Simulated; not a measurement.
## One crystal, many levels of theory: BC3 (honeycomb, ordered)

Aim: the gap of BC3 (honeycomb, ordered) at several levels of theory on one structure, with the time that each takes.

Main program and level: unnamed code; density functionals, hybrids and G0W0, plane waves, PAW.

## Step 1: Set-up

The cell holds 8 atoms: 2 B and 6 C. Cell: a = 5.171 Å, b = 5.171 Å, c = 23.200 Å, α = 90.0°, β = 90.0°, γ = 120.0°. Vacuum lies along c.

The structure was relaxed with PBE. The runs that relaxed it are not among those shown. The Coulomb interaction is cut off across the vacuum.

The logs state that the PAW files were generated under PBE.

## Step 2: PBE on the 6×6×1 mesh

Levels along a band path and on the mesh show where this functional puts the band edges.

This step: DFT, PBE, plane waves, PAW; PAW set soft_1.

input.yaml

```yaml
crystal:
  lattice:
    - [5.1713065328, 0.0, 0.0]
    - [-2.5856532664, 4.4784828281, 0.0]
    - [0.0, 0.0, 23.2]
  atoms:
    - { symbol: B, position: [0.3333333333, 0.6666666667, 0.5] }
    - { symbol: B, position: [0.6666666667, 0.3333333333, 0.5] }
    - { symbol: C, position: [0.1586495647, 0.3172991293, 0.5] }
    - { symbol: C, position: [0.3172991293, 0.1586495647, 0.5] }
    - { symbol: C, position: [0.1586495647, 0.8413504353, 0.5] }
    - { symbol: C, position: [0.8413504353, 0.1586495647, 0.5] }
    - { symbol: C, position: [0.6827008707, 0.8413504353, 0.5] }
    - { symbol: C, position: [0.8413504353, 0.6827008707, 0.5] }
  periodic: [true, true, false]
kpoints:
  mp_grid: { grid: [6, 6, 1] }
  band_path:
    path:
      - [0, 0, 0]
      - [0.5, 0, 0]
      - [0.3333333333333, 0.3333333333333, 0]
      - [0, 0, 0]
    npoints: 10
hamiltonian:
  xc: pbe
  pseudopotentials: { kind: paw, paw: { folder: soft_1 } }
scf:
  occupations: { method: fermi_dirac, width: 0.02 }
  n_extra_bands: 6
output:
  eigenvalues: true
  write_density: true
  write_potential: true
  elf: true
  volumetric_format: npy
```

Started as:

```console
> dft run input.yaml --threads 4 --pin off --max-ram 17510MiB --backend cpu --events-out ev --progress --plain --runs-dir out
```

Numbers of over 12 decimals in the logs are rounded to 6 here.

The program printed:

```text
scf.n_extra_bands = 6 over 15 filled bands (N_el = 30.0): the run solves 21 bands
Engine: dft, aarch64-unknown-linux-gnu
Pseudopotentials: kind: paw
Pseudopotential: B, paw, valence charge 3, recommended cutoff 420 eV (normal), soft_1/B.paw
Pseudopotential: C, paw, valence charge 4, recommended cutoff 420 eV (normal), soft_1/C.paw
Functional definition: PBE
  parameter kappa = 0.804
  parameter beta = 0.066725
  exchange = pbe_x(kappa = kappa, mu = beta*pi^2/3)
  correlation = pbe_c(beta = beta)
Crystal: 8 atoms, lattice volume = 537.303 Å³
Basis set: ecut = 420 eV, 10475 PW (Γ)
Bands: 21, of which v1, the nominal top of the filled ones, is band 15 counted from 1 (14 counted from 0)
Symmetry: 24 space group operations
Space group: P6/mmm (ITA 191), of the structure as read, at distance tolerance 8.1e-5 Å
k-points: 7 of 36
Non-local potential: B, projectors of the file, l = 0: 2, l = 1: 2, l = 2: 1
Non-local potential: C, projectors of the file, l = 0: 2, l = 1: 2, l = 2: 1
PAW form: soft (Blöchl's): semilocal exchange-correlation on the pseudo side does not see the compensation charge
PAW one-centre angular grid: B, 110 points (default); XC on 64 Gauss nodes
PAW one-centre angular grid: C, 110 points (default); XC on 64 Gauss nodes
Initial density: superposition of atomic densities (neutral atoms: chi_scale 0, normalization atom)
Initial wavefunctions: pseudopotential atomic-orbital guess
Functional: x = pbe(κ = 0.804, μ = 0.219515), c = pbe(β = 0.066725)
SCF iter   1: F=—  HF=-1821.839521 eV  |F-HF|=—  |Δ(HF+E_count)|=         —  Δρ=5.03e-2  dr2=1.38e1  ethr=3.10e-3  ⟨swp⟩=13.0  Hψ=1247  notcnv=0
preconditioner: auto → Resta (q_TF=auto, 1.687 Å⁻¹)  ε∞=1.4  [insulator: Δε(μ)=1.816 eV  Ē_g=13.271 eV  σ=0.020 eV  W_gap=1.00  n_scr=54 (ndim 8)  ℏωp=8.8 eV  f_vac=0.786  D(μ)=0.00/eV (n_scr^D=0)  ε∞_Penn≈1.4  vacuum switching on, ρ_ref=1.3e-2 e/Å³]
SCF iter   2: F=—  HF=-1816.650609 eV  |F-HF|=—  |Δ(HF+E_count)|=    5.19e0  Δρ=2.02e-2  dr2=1.84e0  ethr=3.10e-3  ⟨swp⟩=5.3  Hψ=490  notcnv=0  defer=11
SCF iter   3: F=—  HF=-1816.017323 eV  |F-HF|=—  |Δ(HF+E_count)|=   6.33e-1  Δρ=5.02e-3  dr2=1.96e-1  ethr=3.10e-3  ⟨swp⟩=4.3  Hψ=374  notcnv=0  defer=9
SCF iter   4: F=—  HF=-1815.963012 eV  |F-HF|=—  |Δ(HF+E_count)|=   5.43e-2  Δρ=1.72e-3  dr2=5.94e-3  ethr=6.55e-4  ⟨swp⟩=3.9  Hψ=382  notcnv=0  defer=8
SCF iter   5: F=—  HF=-1815.965042 eV  |F-HF|=—  |Δ(HF+E_count)|=   2.03e-3  Δρ=1.86e-4  dr2=1.31e-4  ethr=1.98e-5  ⟨swp⟩=4.0  Hψ=384  notcnv=0  defer=8
SCF iter   6: F=—  HF=-1815.965081 eV  |F-HF|=—  |Δ(HF+E_count)|=   3.91e-5  Δρ=2.62e-5  dr2=3.43e-6  ethr=4.35e-7  ⟨swp⟩=2.4  Hψ=266  notcnv=0  defer=8
SCF iter   7: F=—  HF=-1815.965034 eV  |F-HF|=—  |Δ(HF+E_count)|=   4.70e-5  Δρ=3.73e-6  dr2=1.20e-7  ethr=1.14e-8  ⟨swp⟩=3.0  Hψ=326  notcnv=0  defer=8
SCF iter   8: F=-1815.965034 eV  HF=-1815.965034 eV  |F-HF|=1.49e-10  |Δ(HF+E_count)|=   2.19e-8  Δρ=7.60e-7  dr2=4.92e-9  ethr=3.33e-10  ⟨swp⟩=20.6  Hψ=1105  notcnv=0
SCF 1 converged in 8 iterations: F = -1815.965034 eV  dr2 = 4.92e-9
[...]
NSCF: frozen V_eff on 31 k-points
WARN: The output density's exchange-correlation potential varies sharply where the density is thin. Do not read a vacuum level from v_tot or v_xc, or from such a field of the output density. On a cell that repeats whose density bears no net charge and no dipole along the vacuum's axis use v_es (v_loc + v_h of the components); under efield.dipole_correction with no amplitude use v_es + v_field, which holds any externa [...]
SCF converged after 8 iterations
Free energy (F): -1815.965034 eV
Harris-Foulkes:  -1815.965034 eV  (|F-HF|=1.49e-10)
Internal energy: -1815.965034 eV  (E = F + TS)
E sigma→0 (E₀):  -1815.965034 eV
Fermi energy:    -5.237775 eV
--- Per-component energies (eV) ---
  E_band       = -358.061038
  E_kinetic    = 620.720393
  E_local      = -19127.992748  (includes V_loc(G=0)·N_el)
  E_nonlocal   = 159.800965
  E_hartree    = 9230.565405
  E_xc         = -344.527337
  E_vxc        = -420.014290  (∫ρ·V_xc dr)
  E_paw        = -756.480467  (= ΣΔE_a)
  E_vpaw       = -51.702111  (= ΣTr[D̂ρ^β])
  E_aug_tail   = 0.000114  (compensation charges beyond the density's cutoff)
  E_ewald      = 8401.948641
  E_smearing   = -0.000000  (= −TS)
  E_closure    = 0.000000  (closes the sum)
  Σ components = -1815.965034   (vs F -1815.965034, Δ=0.00e0)
--- Band table (eV; the first three rows and the last of 7) ---
  k-point 0: bands = [... 11 lower, -6.2283, -6.2283, -5.5632, -5.5632, -3.7153, -1.9695 (-1.9695°), -1.9695 (-1.9695°), -1.3305 (-1.3305°), ... 2 higher]
  k-point 1: bands = [... 11 lower, -6.6965, -6.3033, -6.1126, -5.8241, -4.2660, -1.7463 (-1.7462°), -1.2035 (-1.2034°), -0.6906 (-0.6912°), ... 2 higher]
  k-point 2: bands = [... 11 lower, -7.6939, -7.4909, -6.4398, -6.4051, -4.7505, -1.2801, -0.5338 (-0.5337°), -0.0763 (-0.0768°), ... 2 higher]
  k-point 6: bands = [... 11 lower, -7.9936, -7.9936, -7.8999, -7.8999, -3.1203, -3.1203, 1.5322 (1.5318°), 1.5593, ... 2 higher]
  ° read free of the cell's end (the report's vacuum.weakly_bound_levels)
```

Elapsed: 3.7 s, on 4 threads of Arm Neoverse V2, shared host; peak memory 0.74 GiB; 14 s of CPU time.

In the SCF lines HF is the Harris–Foulkes energy and dr2 the Hartree energy of the density residual, in eV; the loop may stop once dr2 is under the threshold and the program's other checks hold. Hψ counts applications of the Hamiltonian.

Numbers from this step:

```
filled bands                    : 15
gap                             : 0.6589 eV
valence top at                  : Γ
conduction bottom at            : M
least direct gap                : 1.536 eV
cell height                     : 23.2 Å
thickness between outer atoms   : 0 Å
ionisation potential (top face) : 5.563 eV
electron affinity (top face)    : 4.904 eV
```

Over mesh and path the gap is 0.659 eV, from k = Γ to k = (0.500, 0.000, 0.000). The least direct gap found is 1.536 eV, at k = (0.200, 0.000, 0.000). The program's warnings for this run: xc potential rough in thin density.

## Step 3: r2SCAN on the 6×6×1 mesh

r2SCAN is a meta-GGA: it depends on the kinetic-energy density as well as on the density and its gradient.

This step: DFT, r2SCAN, plane waves, PAW; PAW set soft_1.

Changes to input.yaml since step 2:

```diff
@@ -19,12 +19,12 @@
     path:
-      - [0, 0, 0]
-      - [0.5, 0, 0]
-      - [0.3333333333333, 0.3333333333333, 0]
-      - [0, 0, 0]
-    npoints: 10
+      - [0.0, 0.0, 0.0]
+      - [0.5, 0.0, 0.0]
+      - [0.3333333333, 0.3333333333, 0.0]
+      - [0.2, 0.0, 0.0]
+    npoints: 1
 hamiltonian:
-  xc: pbe
+  xc: r2scan
   pseudopotentials: { kind: paw, paw: { folder: soft_1 } }
 scf:
-  occupations: { method: fermi_dirac, width: 0.02 }
+  occupations: { method: fixed }
   n_extra_bands: 6
```

The program printed:

```text
[...]
Crystal: 8 atoms, lattice volume = 537.303 Å³
Basis set: ecut = 500 eV, 13669 PW (Γ), exchange–correlation on 160×160×720 points (64 copies of the dense FFT grid, shifted against one another)
Bands: 21, of which v1, the nominal top of the filled ones, is band 15 counted from 1 (14 counted from 0)
Symmetry: 24 space group operations
[...]
k-points: 7 of 36
[...]
SCF iter   1: F=—  HF=-1825.998340 eV  |F-HF|=—  |Δ(HF+E_count)|=         —  Δρ=4.88e-2  dr2=1.27e1  dr2_τ=2.06e0  ethr=3.10e-3  ⟨swp⟩=5.9  Hψ=885  notcnv=0  defer=26
[...]
SCF iter   7: F=-1821.545389 eV  HF=-1821.545388 eV  |F-HF|=8.21e-8  |Δ(HF+E_count)|=   5.65e-8  Δρ=3.60e-6  dr2=3.66e-8  dr2_τ=4.39e-9  ethr=3.33e-10  ⟨swp⟩=23.7  Hψ=1553  notcnv=0
SCF 1 converged in 7 iterations: F = -1821.545389 eV  dr2 = 3.66e-8
[...]
NSCF: frozen V_eff on 4 k-points
SCF converged after 7 iterations
Free energy (F): -1821.545389 eV
[...]
Internal energy: -1821.545389 eV  (E = F + TS)
E sigma→0 (E₀):  -1821.545389 eV
Fermi energy:    -5.761009 eV
[...]
--- Band table (eV; the first three rows and the last of 7) ---
  k-point 0: bands = [... 11 lower, -6.3622, -6.3622, -5.7610, -5.7610, -3.5572, -1.8351 (-1.8351°), -1.8351 (-1.8351°), -0.9825 (-0.9826°), ... 2 higher]
  k-point 1: bands = [... 11 lower, -6.8495, -6.4419, -6.3516, -6.0402, -4.1729, -1.5940 (-1.5940°), -0.9253 (-0.9252°), -0.3701 (-0.3717°), ... 2 higher]
  k-point 2: bands = [... 11 lower, -7.8908, -7.8278, -6.6610, -6.5868, -4.6996, -1.0888 (-1.0887°), -0.1619 (-0.1619°), 0.2517 (0.2501°), ... 2 higher]
  k-point 6: bands = [... 11 lower, -8.3339, -8.3339, -8.0987, -8.0987, -2.9957, -2.9957, 1.8990 (1.8976°), 1.8990 (1.8976°), ... 2 higher]
  ° read free of the cell's end (the report's vacuum.weakly_bound_levels)
```

It took 6 s on 4 threads; peak memory 1.7 GiB.

This step gave:

* gap: 0.8957 eV
* valence top at: Γ
* conduction bottom at: M
* least direct gap: 1.788 eV
* cell height: 23.2 Å
* thickness between outer atoms: 0 Å
* ionisation potential (top face): 5.761 eV
* electron affinity (top face): 4.865 eV

Over mesh and listed points the gap is 0.896 eV, from k = Γ to k = (0.500, 0.000, 0.000). The least direct gap found is 1.788 eV, at k = (0.500, 0.000, 0.000). r2SCAN against PBE: 0.896 − 0.659 = +0.237 eV. The runs also differ in plane-wave cutoff (420 eV and 500 eV), so how much of this comes from the functional alone is not known.

## Step 4: HSE06 on the 3×3×1 mesh

HSE06 mixes in a quarter of exact exchange at short range.

This step: DFT, HSE06, plane waves, PAW; PAW set soft_1.

Changes to input.yaml since step 3:

```diff
@@ -16,3 +16,3 @@
 kpoints:
-  mp_grid: { grid: [6, 6, 1] }
+  mp_grid: { grid: [3, 3, 1] }
   band_path:
@@ -25,3 +25,3 @@
 hamiltonian:
-  xc: r2scan
+  xc: hse06
   pseudopotentials: { kind: paw, paw: { folder: soft_1 } }
@@ -30,7 +30,4 @@
   n_extra_bands: 6
+  convergence: { dr2_threshold: 1.0e-10 }
 output:
   eigenvalues: true
-  write_density: true
-  write_potential: true
-  elf: true
-  volumetric_format: npy
```

The program printed:

```text
[...]
davidson cushion auto → on  (no smearing: the cushion is to keep the highest requested band from converging to the state above it; pin scf.eigensolver.cushion to override)
Crystal: 8 atoms, lattice volume = 537.303 Å³
Basis set: ecut = 420 eV, 10475 PW (Γ)
Bands: 21, of which v1, the nominal top of the filled ones, is band 15 counted from 1 (14 counted from 0)
Symmetry: 24 space group operations
[...]
k-points: 3 of 9
[...]
Internal energy: -1816.108942 eV  (E = F + TS)
E sigma→0 (E₀):  -1816.108942 eV
Fermi energy:    -6.496197 eV
[...]
--- Band table (eV) ---
  k-point 0: bands = [... 11 lower, -6.6473, -6.6473, -6.4962, -6.4962, -3.1984, -1.4921, -1.4921, -0.8503, ... 2 higher]
  k-point 1: bands = [... 11 lower, -8.5980, -8.2648, -7.4110, -6.8836, -4.4624, -0.6592, 0.0775, 0.0852, ... 2 higher]
  k-point 2: bands = [... 11 lower, -9.1239, -9.1239, -8.4597, -8.4597, -2.7030, -2.7030, 1.7168, 1.7246, ... 2 higher]
  the weakly bound empty levels are not read free of the cell's end (exact_exchange)
[key lines of the parts left out:]
Free energy (F): -1816.108942 eV
```

Wall time 35 s (4 threads); peak memory 1 GiB; 2.1 min of CPU time.

This step gave:

| Quantity | Value |
| --- | --- |
| gap | 1.851 eV |
| valence top at | Γ |
| conduction bottom at | M |
| least direct gap | 2.309 eV |
| ionisation potential (top face) | 6.496 eV |
| electron affinity (top face) | 4.645 eV |
| exact-exchange fraction | 0.25 |

Over mesh and listed points the gap is 1.851 eV, from k = Γ to k = (0.500, 0.000, 0.000). The least direct gap found is 2.309 eV, at k = (0.500, 0.000, 0.000). On the 3×3×1 mesh alone the same run gives 2.034 eV, so that mesh misses an edge of HSE06: 2.034 − 1.851 = +0.183 eV. HSE06 against PBE: 1.851 − 0.659 = +1.192 eV. The runs also differ in mesh (6×6×1 and 3×3×1), so how much of this comes from the functional alone is not known.

## Step 5: PBE0 on the 3×3×1 mesh

PBE0 mixes in a quarter of exact exchange at all distances.

This step: DFT, PBE0, plane waves, PAW; PAW set soft_1.

Changes to input.yaml since step 4:

```diff
@@ -25,3 +25,3 @@
 hamiltonian:
-  xc: hse06
+  xc: pbe0
   pseudopotentials: { kind: paw, paw: { folder: soft_1 } }
@@ -30,3 +30,2 @@
   n_extra_bands: 6
-  convergence: { dr2_threshold: 1.0e-10 }
 output:
```

The program printed:

```text
[...]
Crystal: 8 atoms, lattice volume = 537.303 Å³
Basis set: ecut = 420 eV, 10475 PW (Γ)
Bands: 21, of which v1, the nominal top of the filled ones, is band 15 counted from 1 (14 counted from 0)
Symmetry: 24 space group operations
[...]
k-points: 3 of 9
[...]
SCF iter   6: F=-1815.863275 eV  HF=-1815.863277 eV  |F-HF|=2.08e-6  |Δ(HF+E_count)|=   7.37e-5  Δρ=5.78e-5  dr2=1.09e-5  ethr=5.58e-7  ⟨swp⟩=10.0  Hψ=272  notcnv=0  defer=3
[...]
Internal energy: -1816.509590 eV  (E = F + TS)
E sigma→0 (E₀):  -1816.509590 eV
Fermi energy:    -6.889223 eV
[...]
--- Band table (eV) ---
  k-point 0: bands = [... 11 lower, -7.0204, -7.0204, -6.8892, -6.8892, -2.8064, -1.1229, -1.1229, -0.5031, ... 2 higher]
  k-point 1: bands = [... 11 lower, -9.0038, -8.6565, -7.8103, -7.2520, -4.1115, -0.2717, 0.3425, 0.4443, ... 2 higher]
  k-point 2: bands = [... 11 lower, -9.5328, -9.5328, -8.8469, -8.8469, -2.3355, -2.3355, 1.9882, 1.9918, ... 2 higher]
  the weakly bound empty levels are not read free of the cell's end (exact_exchange)
[key lines of the parts left out:]
Free energy (F): -1816.509590 eV
```

Wall time 34 s (4 threads); peak memory 1 GiB.

This step gave:

```yaml
gap: 2.594 eV
valence_top_at: Γ
conduction_bottom_at: M
least_direct_gap: 3.023 eV
ionisation_potential_top_face: 6.889 eV
electron_affinity_top_face: 4.295 eV
exact_exchange_fraction: 0.25
```

Over mesh and listed points the gap is 2.594 eV, from k = Γ to k = (0.500, 0.000, 0.000). The least direct gap found is 3.023 eV, at k = (0.500, 0.000, 0.000). On the 3×3×1 mesh alone the same run gives 2.778 eV, so that mesh misses an edge of PBE0: 2.778 − 2.594 = +0.184 eV. PBE0 against HSE06: 2.594 − 1.851 = +0.743 eV, with the same mesh, files and cutoff, and both edges at the same k points.

## Step 6: G0W0@PBE, 3×3×1 mesh, 368 empty bands, screening to 45 eV, PAW set soft_1 files

G0W0 replaces the xc potential by a self-energy built once from the orbitals of the start. Levels are corrected in the window of bands that the input names, at points of the mesh.

This step: G0W0 on PBE, plane waves, PAW; PAW set soft_1.

Changes to input.yaml since step 5:

```diff
@@ -17,11 +17,4 @@
   mp_grid: { grid: [3, 3, 1] }
-  band_path:
-    path:
-      - [0.0, 0.0, 0.0]
-      - [0.5, 0.0, 0.0]
-      - [0.3333333333, 0.3333333333, 0.0]
-      - [0.2, 0.0, 0.0]
-    npoints: 1
 hamiltonian:
-  xc: pbe0
+  xc: pbe
   pseudopotentials: { kind: paw, paw: { folder: soft_1 } }
@@ -29,4 +22,8 @@
   occupations: { method: fixed }
-  n_extra_bands: 6
-output:
-  eigenvalues: true
+  convergence: { dr2_threshold: 1.0e-10 }
+gw:
+  n_empty_bands: 368
+  ecut_chi: 45.0
+  qp_bands: [v2, c2]
+  qp_kpoints: band_edges
+  screening: { model: contour_deformation }
```

The program printed:

```text
[...]
Crystal: 8 atoms, lattice volume = 537.303 Å³
Basis set: ecut = 420 eV, 10475 PW (Γ)
Bands: 23, of which v1, the nominal top of the filled ones, is band 15 counted from 1 (14 counted from 0)
Symmetry: 24 space group operations
[...]
k-points: 3 of 9
[...]
1    16     -4.7424    -7.6745    -3.4743   -11.8910  0.6678    -3.9517    -4.0001  root
     1    17     -1.2471    -8.4053    -4.5333   -14.0140  0.6593    -0.0628    -0.1717  root ?
     2    14     -7.8771   -14.6946     2.0666   -12.4529  0.6452    -8.0540    -8.0521  root
     2    15     -7.8771   -14.6946     2.0666   -12.4529  0.6452    -8.0540    -8.0521  root
     2    16     -3.0985    -8.3905    -3.8736   -13.1319  0.6495    -2.1681    -2.2308  root
     2    17     -3.0985    -8.3905    -3.8736   -13.1319  0.6495    -2.1681    -2.2308  root
[key lines of the parts left out:]
SCF converged after 10 iterations
Free energy (F): -1815.872097 eV
Fermi energy:    -5.539736 eV
```

Run time: 21 s. Hardware: 4 threads; peak memory 2.1 GiB; 80 s of CPU time.

This step gave:

```yaml
bands_summed: 383
plane_waves_in_the_screening_matrix: 355
g0w0_gap_over_the_corrected_points: 1.572 eV
k_of_the_valence_top: 0, 0, 0
k_of_the_conduction_bottom: 0, 0.3333, 0
starting_gap_on_the_mesh: 0.7973 eV
z_at_the_valence_top: 0.6676
z_at_the_conduction_bottom: 0.6678
least_direct_g0w0_gap_over_the_corrected_points: 2.456 eV
```

Over all 3 irreducible mesh points the G0W0 gap is 1.572 eV, from k = Γ to k = (0.000, 0.333, 0.000). The PBE gap of this run on the mesh is 0.797 eV. The two states that bound the G0W0 gap lie that far apart at the start, so the correction of the gap is 1.572 − 0.797 = +0.775 eV. The program marks 1 of the 12 corrected levels as in doubt (energies apart), neither edge state among them.

[end of part 1 of 2]

[Paths, hosts, dates, memory and timing lines, banners, echoed tables and standing remarks are left out of the program output.]

[Logs are printed without paths, hosts, clocks, repeated set-up lines and the standing remarks that a program may print on its own settings, such as how far it seeks lower states.]

[Runs of the session that timed out or met a known fault of the program may be left out.]

[Cells called generated may have been cut or substituted from an entry of the Crystallography Open Database or the Materials Project.]

[Hosts, paths, dates, database ids (printed as entryN), source tags and the programs' standing remarks are cut or masked in the printed files.]
